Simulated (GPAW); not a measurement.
## N (P4_2/mnm): the N K absorption edge

Aim: the near-edge shape at the N K edge of N (P4_2/mnm), and what the core hole does to it.

Calculated with GPAW 26.7.0; X-ray absorption from dipole matrix elements to empty bands, plane-wave PAW LDA.

### Step 1. Set-up

Symmetry: P4_2/mnm, No. 136, tetragonal system. Conventional cell: a = 4.084 Å, b = 4.084 Å, c = 5.346 Å, α = 90.00°, β = 90.00°, γ = 90.00°. N has 1 N at 1.11 Å nearest.

Coordinates:

```cif
data_structure
_symmetry_space_group_name_H-M 'P 1'
_symmetry_Int_Tables_number 1
_cell_length_a 4.0841
_cell_length_b 4.0841
_cell_length_c 5.3459
_cell_angle_alpha 90.000
_cell_angle_beta 90.000
_cell_angle_gamma 90.000
_cell_volume 89.17
loop_
_atom_site_label
_atom_site_type_symbol
_atom_site_fract_x
_atom_site_fract_y
_atom_site_fract_z
_atom_site_occupancy
N1 N 0.40428 0.59572 0.50000 1
N2 N 0.09572 0.09572 0.00000 1
N3 N 0.59572 0.40428 0.50000 1
N4 N 0.90428 0.90428 0.00000 1
```

### Step 2. Ground state of the crystal

A plain self-consistent run shows whether there is a gap, which decides the set-up of the core-hole run.

Input file scf.py:

```python
import numpy as np
from ase import Atoms
from ase.parallel import parprint, paropen
from gpaw import GPAW, PW, FermiDirac, Mixer, MixerDif, setup_paths
from gpaw.test import gen
setup_paths.insert(0, '.')
gen('N', name='nch1s', xcname='LDA', corehole=(1, 0, 0), write_xml=True)
from gpaw.mpi import world
world.barrier()

atoms = Atoms('N4',
    cell=[[4.08406197, 0, 0],
     [0, 4.08406197, 0],
     [0, 0, 5.34591325]],
    scaled_positions=[[0.4042752, 0.5957248, 0.5],
     [0.0957248, 0.0957248, 0],
     [0.5957248, 0.4042752, 0.5],
     [0.9042752, 0.9042752, 0]],
    pbc=True)
atoms.calc = calc = GPAW(legacy_gpaw=True, mode=PW(500), xc='LDA', setups={0: 'nch1s'},
    kpts={'size': (6, 6, 5), 'gamma': True}, occupations=FermiDirac(0.05),
    charge=0, mixer=Mixer(0.1, 5, 50), maxiter=150,
    convergence={'density': 0.0001}, txt='scf.txt')
energy = atoms.get_potential_energy() + calc.get_reference_energy()
ef = calc.get_fermi_level()
out = dict(energy=energy, fermi=ef, forces=atoms.get_forces().tolist())
parprint(f'all-electron energy {energy:.4f} eV, Fermi level {ef:.4f} eV')
ev = np.array([[calc.get_eigenvalues(k, s) for k in range(len(calc.get_ibz_k_points()))] for s in range(calc.get_number_of_spins())])
out['homo'], out['lumo'], out['counts'] = ev[ev < ef].max(), ev[ev > ef].min(), sorted(set((ev < ef).sum((0, 2)).tolist()))
out['filled'] = (ev[:, 0] < ef).sum(1).tolist()
import json
with paropen('out.json', 'w') as f:
    json.dump(out, f)
```

On the command line:

```bash
$ OMP_NUM_THREADS=1 mpirun -n 4 gpaw python scf.py
```

Numbers of over 12 decimals in the logs are rounded to 6 here.

Output:

```text
Input parameters:
  convergence: {density: 0.0001}
  kpts: {gamma: True,
         size: (6, 6, 5)}
  maxiter: 150
  mixer: {backend: pulay,
          beta: 0.1,
          method: separate,
          nmaxold: 5,
          weight: 50}
  mode: {ecut: 500.0,
         name: pw}
  occupations: {fixmagmom: False,
                name: fermi-dirac,
                width: 0.05}
  setups: {0: nch1s}

Initialize ...

[... PAW data sets ...]

Reference energy: -5883.497774  # eV

Spin-paired calculation

[... convergence settings ...]
Symmetries present (total): 4
  [... symmetry matrices ...]

180 k-points: 6 x 6 x 5 Monkhorst-Pack grid + [1/12,1/12,0.000000]
39 k-points in the irreducible part of the Brillouin zone
       k-points in crystal coordinates                weights
   0:     0.00000000    0.00000000    0.00000000          1/180
   1:     0.00000000    0.00000000    0.20000000          2/180
   2:     0.00000000    0.00000000    0.40000000          2/180
   3:     0.16666667   -0.16666667    0.00000000          2/180
   4:     0.16666667   -0.16666667    0.20000000          4/180
   5:     0.16666667   -0.16666667    0.40000000          4/180
   6:     0.16666667    0.00000000    0.00000000          4/180
   7:     0.16666667    0.00000000    0.20000000          8/180
   8:     0.16666667    0.00000000    0.40000000          8/180
   9:     0.16666667    0.16666667    0.00000000          2/180
          ...
  38:     0.50000000    0.50000000    0.40000000          2/180

Wave functions: Plane wave expansion
  Cutoff energy: 500.000 eV
  Number of coefficients (min, max): 2232, 2323
  Pulay-stress correction: 0.000000 eV/Ang^3 (de/decut=0.000000)
  Using FFTW library
  Wavefunction extrapolation:
    Improved wavefunction reuse through dual PAW basis

Occupation numbers: Fermi-Dirac:
  width: 0.0500  # eV

Eigensolver
   Davidson(niter=2)

Densities:
  Coarse grid: 24*24*28 grid
  Fine grid: 48*48*56 grid
  Total Charge: 0.000000

Density mixing:
  Method: separate
  Backend: pulay
  Linear mixing parameter: 0.1
  old densities: 5
  Width of damping distribution: 1.1
  Damping of long wavelength oscillations: 50

[... Hamiltonian set-up ...]
Number of atoms: 4
Number of atomic orbitals: 16
Number of bands in calculation: 16
Number of valence electrons: 20
Bands to converge: occupied

... initialized

Initializing position-dependent things.

Density initialized from atomic densities
Creating initial wave functions:
  16 bands from LCAO basis set

Positions:
   0 N      1.651085    2.432977    2.672957    ( 0.0000,  0.0000,  0.0000)
   1 N      0.390946    0.390946    0.000000    ( 0.0000,  0.0000,  0.0000)
   2 N      2.432977    1.651085    2.672957    ( 0.0000,  0.0000,  0.0000)
   3 N      3.693116    3.693116    0.000000    ( 0.0000,  0.0000,  0.0000)

Unit cell:
           periodic     x           y           z      points  spacing
  1. axis:    yes    4.084062    0.000000    0.000000    24     0.1702
  2. axis:    yes    0.000000    4.084062    0.000000    24     0.1702
  3. axis:    yes    0.000000    0.000000    5.345913    28     0.1909

  Lengths:   4.084062   4.084062   5.345913
  Angles:   90.000000  90.000000  90.000000

Effective grid spacing dv^(1/3) = 0.1768

iter:   1   -34.790312
iter:   2   -34.494582   -1.19  -0.93
iter:   3   -33.644607   -0.59  -0.97
iter:   4   -33.541511   -2.55  -1.33
iter:   5   -33.370513   -1.56  -1.40
iter:   6   -33.354303   -2.90  -1.94
iter:   7   -33.354700   -4.08  -2.77
iter:   8   -33.354253c  -4.31  -2.74
iter:   9   -33.354253c  -6.18  -3.96
iter:  10   -33.354254c  -6.82  -4.09c
iter:  11   -33.354253c  -7.02  -3.97
iter:  12   -33.354254c  -6.84  -4.19c
iter:  13   -33.354253c  -7.48c -4.08c

Converged after 13 iterations.

Dipole moment: (0.000000, -0.000000, 0.000000) |e|*Ang

Energy contributions relative to reference atoms: (reference = -5883.497774)

Kinetic:        +21.338110
Potential:      -29.231189
External:        +0.000000
XC:             -25.217474
Entropy (-ST):   +0.000000
Local:           -0.243700
SIC:             +0.000000
--------------------------
Free energy:    -33.354253
Extrapolated:   -33.354253

Showing only first 2 kpts
 Kpt  Band  Eigenvalues  Occupancy
  0     8     -7.07124    2.00000
  0     9     -6.20643    2.00000
  0    10      0.78793    0.00000
  0    11      1.70945    0.00000

  1     8     -6.84825    2.00000
  1     9     -6.22770    2.00000
  1    10      0.87839    0.00000
  1    11      1.62105    0.00000

Fermi level: -3.87974

Gap: 6.762 eV
Transition (v -> c):
  (s=0, k=38, n=9, [0.50, 0.50, 0.40]) -> (s=0, k=0, n=10, [0.00, 0.00, 0.00])
Direct/indirect transitions are different
Direct gap: 6.994 eV
Transition at: (s=0, k=0, n=9, [0.00, 0.00, 0.00])

Forces in eV/Ang:
  0 N     0.44302   -0.44302    0.00000
  1 N    -0.44304   -0.44304    0.00000
  2 N    -0.44302    0.44302    0.00000
  3 N     0.44304    0.44304    0.00000
Scalar-relativistic atomic LDA calculation for N (Nitrogen, Z=7)
Core hole in 1s state (1s occupation: 2.0)
300 radial gridpoints.
|------------------------------------------------|
|------------------------------------------------|
[... the atom generator's iteration count ...]

Energy contributions:
-------------------------
Kinetic:      +53.816217
XC:            -6.142385
Potential:   -101.727472
-------------------------
Total:        -54.053639

state      eigenvalue         ekin         rmax
-----------------------------------------------
1s^2.0 :   -14.019608    21.782698        0.149
2s^2.0 :    -0.676924     2.368146        1.016
2p^3.0 :    -0.265967     1.838177        0.965
-----------------------------------------------
(units: Bohr and Hartree)

Generating PAW setup
Kinetic energy of the core from tauc = 43.592016
Cutoffs:
rc(s)=1.140
rc(p)=1.000
rc(d)=1.090
rc(vbar)=1.120
rc(comp)=1.090
rc(nct)=1.140

Kinetic energy of the core states: 43.565395
Charge: 0.0
Core electrons: 2.0
Valence electrons: 5.0
Pseudo-core charge: 0.013034
Shape function alpha=8.417
Pseudo-electron charge 5.012684
state    eigenvalue         norm
--------------------------------
2s(2) :    -0.676924     1.071713
*s    :     0.323076
2p(3) :    -0.265967     0.952074
*p    :     0.734033
*d    :     0.000000
--------------------------------

Diagonalizing with gridspacing h=0.050

state   all-electron     PAW
-------------------------------
2s:      -0.676924    -0.677975
2p:      -0.265967    -0.268121
*d:                    0.048644
*f:                    0.076426
-------------------------------
all-electron energy -5916.8520 eV, Fermi level -3.8797 eV
```

Run time: 6.8 s. Hardware: 4 MPI ranks of Arm Neoverse V2, shared host; peak memory 0.18 GiB; 27 s of CPU time.

The mesh shows a gap of 6.76 eV, so the hole is first treated in a charged cell, without the excited electron.

### Step 3. Spectrum without a core hole, N atom 1

Without a hole the spectrum is the empty density of states of the right symmetry on the absorber, weighted by matrix elements. It needs only the small cell and serves as the baseline. The data set with a hole of occupation 0 only carries the core orbital.

The absorber has 1 N at 1.11 Å (terminal, site symmetry m2m).

Input file xas.py:

```python
import numpy as np
from ase import Atoms
from ase.parallel import parprint, paropen
from gpaw import GPAW, PW, FermiDirac, Mixer, MixerDif, setup_paths
from gpaw.test import gen
setup_paths.insert(0, '.')
gen('N', name='nch1s', xcname='LDA', corehole=(1, 0, 0), write_xml=True)
from gpaw.mpi import world
world.barrier()

atoms = Atoms('N4',
    cell=[[4.08406197, 0, 0],
     [0, 4.08406197, 0],
     [0, 0, 5.34591325]],
    scaled_positions=[[0.4042752, 0.5957248, 0.5],
     [0.0957248, 0.0957248, 0],
     [0.5957248, 0.4042752, 0.5],
     [0.9042752, 0.9042752, 0]],
    pbc=True)
atoms.calc = calc = GPAW(legacy_gpaw=True, mode=PW(500), xc='LDA', setups={0: 'nch1s'},
    kpts={'size': (6, 6, 5), 'gamma': True}, occupations=FermiDirac(0.02),
    charge=0, mixer=Mixer(0.1, 5, 50), maxiter=150,
    convergence={'density': 0.0001}, txt='scf.txt')
energy = atoms.get_potential_energy() + calc.get_reference_energy()
ef = calc.get_fermi_level()
out = dict(energy=energy, fermi=ef, forces=atoms.get_forces().tolist())
parprint(f'all-electron energy {energy:.4f} eV, Fermi level {ef:.4f} eV')
ev = np.array([[calc.get_eigenvalues(k, s) for k in range(len(calc.get_ibz_k_points()))] for s in range(calc.get_number_of_spins())])
out['homo'], out['lumo'], out['counts'] = ev[ev < ef].max(), ev[ev > ef].min(), sorted(set((ev < ef).sum((0, 2)).tolist()))
out['filled'] = (ev[:, 0] < ef).sum(1).tolist()

from ase.units import Ha
from gpaw.xas import dipole_matrix_elements
nb = int(calc.get_number_of_electrons() / 2) + 56
top, nb = nb, nb + 8 + nb // 12
nscf = calc.fixed_density(kpts={'size': (6, 6, 4), 'gamma': True}, nbands=nb,
    convergence={'bands': top, 'eigenstates': 1e-5}, maxiter=60, txt='nscf.txt')
cell = atoms.cell.array
ops = [cell.T @ U.T @ np.linalg.inv(cell.T) for U in nscf.wfs.kd.symmetry.op_scc]
filled = [10]  # bands filled in the ground state, by spin
E = np.arange(-25, 34, 0.1)
fwhm = np.interp(E, [4, 25], [0.9, 3.5])
Y, X, zero, highest = 0, 0, 1e9, 1e9
for spin in range(nscf.get_number_of_spins()):
    wfs = nscf.wfs
    A = dipole_matrix_elements(wfs.setups[0])
    eps = np.zeros((wfs.kd.nibzkpts, nb))
    d = np.zeros((3, A.shape[1], wfs.kd.nibzkpts, nb), complex)
    for kpt in wfs.kpt_u:
        if kpt.s == spin and 0 in kpt.P_ani:
            eps[kpt.k] = kpt.eps_n * Ha
            d[:, :, kpt.k] = (kpt.weight * wfs.nspins / 2) ** 0.5 * np.inner(A, kpt.P_ani[0])
    world.sum(eps)
    world.sum(d)
    T = np.einsum('amkn,bmkn->abkn', d, d.conj()).real
    T = sum(np.einsum('ai,ijkn,bj->abkn', R, T, R) for R in ops) / len(ops)
    empty = np.ones_like(eps, bool) & (np.arange(nb) >= filled[spin])
    zero, highest = min(zero, eps[empty].min()), min(highest, eps[:, top - 1].min())
    lines = [(eps, T, empty)] if spin == 0 else lines + [(eps, T, empty)]
for eps, T, empty in lines:
    f = np.einsum('aakn->akn', T).reshape(3, -1)
    x = eps.ravel() - zero
    w = np.interp(x, E, fwhm) / 2.35482
    g = np.exp(-0.5 * ((E[:, None] - x) / w) ** 2) / (w * (2 * np.pi) ** 0.5)
    Y = Y + (f * empty.ravel()) @ g.T
    X = X + (f * ~empty.ravel()) @ g.T
out.update(E=E.round(2).tolist(), xas=Y.tolist(), xes=X.tolist(), zero=zero, valid=highest - zero, nk=len(eps), nb=nb)
for i in range(0, len(E), 10):
    parprint(f'{E[i]:7.2f}', *(f'{v:10.3e}' for v in Y[:, i]))
import json
with paropen('out.json', 'w') as f:
    json.dump(out, f)
```

On the command line:

```bash
$ OMP_NUM_THREADS=1 mpirun -n 4 gpaw python xas.py
```

Output:

```text
Input parameters:
  convergence: {density: 0.0001}
  kpts: {gamma: True,
         size: (6, 6, 5)}
  maxiter: 150
  mixer: {backend: pulay,
          beta: 0.1,
          method: separate,
          nmaxold: 5,
          weight: 50}
  mode: {ecut: 500.0,
         name: pw}
  occupations: {fixmagmom: False,
                name: fermi-dirac,
                width: 0.02}
  setups: {0: nch1s}

Initialize ...

[...]
*p    :     0.734033
*d    :     0.000000
--------------------------------

Diagonalizing with gridspacing h=0.050

state   all-electron     PAW
-------------------------------
2s:      -0.676924    -0.677975
2p:      -0.265967    -0.268121
*d:                    0.048644
*f:                    0.076426
-------------------------------
all-electron energy -5916.8520 eV, Fermi level -3.8797 eV
[...]
32.00  1.033e-04  1.033e-04  5.959e-05
  33.00  9.655e-05  9.655e-05  5.469e-05
[key lines of the parts left out:]
Converged after 13 iterations.
Dipole moment: (0.000000, -0.000000, 0.000000) |e|*Ang
Free energy:    -33.354253
Fermi level: -3.87974
```

Wall time 28 s (4 MPI ranks); peak memory 0.25 GiB; 1.8 min of CPU time.

The N K spectrum, N atom 1, no core hole (energy from the lowest empty level; intensity scaled to a mean of 1 over the first 20 eV; polarised curves are means over the symmetry-equivalent atoms):

```
E (eV)  isotropic  ε ⊥ c  ε ∥ c
  -2.0       0.00   0.00   0.00
  -1.5       0.00   0.00   0.00
  -1.0       0.00   0.00   0.00
  -0.5       0.06   0.09   0.01
   0.0       0.73   0.80   0.60
   0.5       3.86   2.87   5.86
   1.0       8.06   5.00  14.19
   1.5       6.56   5.11   9.46
   2.0       2.10   2.29   1.72
   2.5       0.24   0.32   0.08
   3.0       0.01   0.01   0.00
   3.5       0.03   0.03   0.01
   4.0       0.14   0.18   0.07
   4.5       0.30   0.33   0.26
   5.0       0.43   0.39   0.49
   5.5       0.46   0.40   0.58
   6.0       0.32   0.28   0.41
   6.5       0.21   0.15   0.31
   7.0       0.39   0.25   0.68
   7.5       0.70   0.46   1.19
   8.0       0.83   0.57   1.36
   8.5       0.79   0.58   1.21
   9.0       0.71   0.55   1.01
   9.5       0.59   0.49   0.80
  10.0       0.49   0.42   0.62
  10.5       0.46   0.42   0.53
  11.0       0.50   0.49   0.51
  11.5       0.53   0.55   0.50
  12.0       0.52   0.54   0.49
  12.5       0.49   0.49   0.48
  13.0       0.47   0.46   0.48
  13.5       0.47   0.47   0.48
  14.0       0.50   0.51   0.48
  14.5       0.54   0.57   0.47
  15.0       0.56   0.62   0.44
  15.5       0.56   0.65   0.39
  16.0       0.57   0.67   0.35
  16.5       0.59   0.71   0.34
  17.0       0.64   0.78   0.36
  17.5       0.73   0.89   0.40
  18.0       0.82   1.01   0.45
  18.5       0.90   1.10   0.50
  19.0       0.96   1.16   0.55
  19.5       0.98   1.18   0.59
  20.0       0.98   1.15   0.64
  20.5       0.97   1.11   0.70
  21.0       0.97   1.07   0.76
  21.5       0.97   1.05   0.82
  22.0       0.99   1.05   0.86
  22.5       1.01   1.07   0.88
  23.0       1.03   1.10   0.88
  23.5       1.04   1.12   0.86
  24.0       1.03   1.13   0.82
  24.5       1.01   1.13   0.78
  25.0       0.99   1.10   0.75
  25.5       0.95   1.06   0.72
  26.0       0.90   1.00   0.69
  26.5       0.86   0.95   0.68
  27.0       0.82   0.90   0.67
  27.5       0.80   0.86   0.67
  28.0       0.78   0.84   0.66
  28.5       0.76   0.82   0.65
  29.0       0.74   0.80   0.62
  29.5       0.72   0.79   0.59
  30.0       0.68   0.76   0.54
  30.5       0.65   0.73   0.48
  31.0       0.60   0.69   0.43
  31.5       0.57   0.65   0.39
  32.0       0.54   0.62   0.36
```

Main maxima below 24 eV (height): 1.1 eV (8.33), 5.4 eV (0.47), 8.0 eV (0.83) and 23.6 eV (1.04). A K edge sees empty p states on the absorber.

The same matrix elements for filled bands give the N K emission of N atom 1 (ground-state approximation; energy from the lowest empty level, largest value 1):

```
E (eV)  emission
-24.00      0.01
-23.25      0.00
-22.50      0.00
-21.75      0.00
-21.00      0.00
-20.25      0.00
-19.50      0.00
-18.75      0.00
-18.00      0.00
-17.25      0.00
-16.50      0.00
-15.75      0.00
-15.00      0.00
-14.25      0.00
-13.50      0.00
-12.75      0.00
-12.00      0.00
-11.25      0.01
-10.50      0.10
 -9.75      0.05
 -9.00      0.40
 -8.25      0.90
 -7.50      0.36
 -6.75      0.43
 -6.00      0.02
 -5.25      0.00
 -4.50      0.00
 -3.75      0.00
 -3.00      0.00
 -2.25      0.00
 -1.50      0.00
 -0.75      0.00
  0.00      0.00
  0.75      0.00
  1.50      0.00
  2.25      0.00
  3.00      0.00
```

Emission maxima: -10.2 eV (0.11), -8.4 eV (1.00) and -7.0 eV (0.53).

### Step 4. Reference energy of the supercell

The photon energy needs a difference of total energies, so the cell and mesh of the coming hole run are first run without a hole.

scf.py, as its differences from that of step 2:

```diff
@@ -10,13 +10,25 @@
 
-atoms = Atoms('N4',
-    cell=[[4.08406197, 0, 0],
-     [0, 4.08406197, 0],
-     [0, 0, 5.34591325]],
-    scaled_positions=[[0.4042752, 0.5957248, 0.5],
-     [0.0957248, 0.0957248, 0],
-     [0.5957248, 0.4042752, 0.5],
-     [0.9042752, 0.9042752, 0]],
+atoms = Atoms('N16',
+    cell=[[4.08406197, 4.08406197, 5.34591325],
+     [-4.08406197, 4.08406197, -5.34591325],
+     [-4.08406197, -4.08406197, 5.34591325]],
+    scaled_positions=[[0.5478624, 0.0957248, 0.0478624],
+     [0.5478624, 0.5957248, 0.5478624],
+     [0.0478624, 0.0957248, 0.5478624],
+     [0.0478624, 0.5957248, 0.0478624],
+     [0.0478624, 0, 0.9521376],
+     [0.0478624, 0.5, 0.4521376],
+     [0.5478624, 0, 0.4521376],
+     [0.5478624, 0.5, 0.9521376],
+     [0.4521376, 0.9042752, 0.9521376],
+     [0.4521376, 0.4042752, 0.4521376],
+     [0.9521376, 0.9042752, 0.4521376],
+     [0.9521376, 0.4042752, 0.9521376],
+     [0.4521376, 0, 0.5478624],
+     [0.4521376, 0.5, 0.0478624],
+     [0.9521376, 0, 0.0478624],
+     [0.9521376, 0.5, 0.5478624]],
     pbc=True)
 atoms.calc = calc = GPAW(legacy_gpaw=True, mode=PW(500), xc='LDA', setups={0: 'nch1s'},
-    kpts={'size': (6, 6, 5), 'gamma': True}, occupations=FermiDirac(0.05),
+    kpts={'size': (3, 3, 3), 'gamma': True}, occupations=FermiDirac(0.02),
     charge=0, mixer=Mixer(0.1, 5, 50), maxiter=150,
```

On the command line:

```bash
$ OMP_NUM_THREADS=1 mpirun -n 4 gpaw python scf.py
```

Output:

```text
Input parameters:
  convergence: {density: 0.0001}
  kpts: {gamma: True,
         size: (3, 3, 3)}
  maxiter: 150
  mixer: {backend: pulay,
          beta: 0.1,
          method: separate,
          nmaxold: 5,
          weight: 50}
  mode: {ecut: 500.0,
         name: pw}
  occupations: {fixmagmom: False,
                name: fermi-dirac,
                width: 0.02}
  setups: {0: nch1s}

Initialize ...

[...]
2s(2) :    -0.676924     1.071713
*s    :     0.323076
2p(3) :    -0.265967     0.952074
*p    :     0.734033
*d    :     0.000000
--------------------------------

Diagonalizing with gridspacing h=0.050

state   all-electron     PAW
-------------------------------
2s:      -0.676924    -0.677975
2p:      -0.265967    -0.268121
*d:                    0.048644
*f:                    0.076426
-------------------------------
all-electron energy -23667.4030 eV, Fermi level -3.8806 eV
[key lines of the parts left out:]
Converged after 17 iterations.
Dipole moment: (0.000000, -0.000000, 0.000000) |e|*Ang
Free energy:   -133.411894
Fermi level: -3.88064
```

Run time: 37 s. Hardware: 4 MPI ranks; peak memory 0.28 GiB; 2.4 min of CPU time.

Reference energy: -23667.403 eV with the cores included.

(Continued in part 2 of 3.)

[Banner, clock and machine lines of the logs are left out without a mark of their own.]

[Logs are printed without paths, hosts, clocks, repeated set-up lines and the standing remarks that a program may print on its own settings, such as how far it seeks lower states.]

[Hosts, paths, dates, database ids (printed as entryN), source tags and the programs' standing remarks are cut or masked in the printed files.]

[Lists of maxima count a maximum above −3 eV only where it reaches 4 % of the highest in the window and stands out from its surroundings by 2 % of it (1.5 % where it reaches 55 %); shoulders and weaker maxima are passed over, and of the rest the first, up to two pre-edge ones and the few strongest are named.]
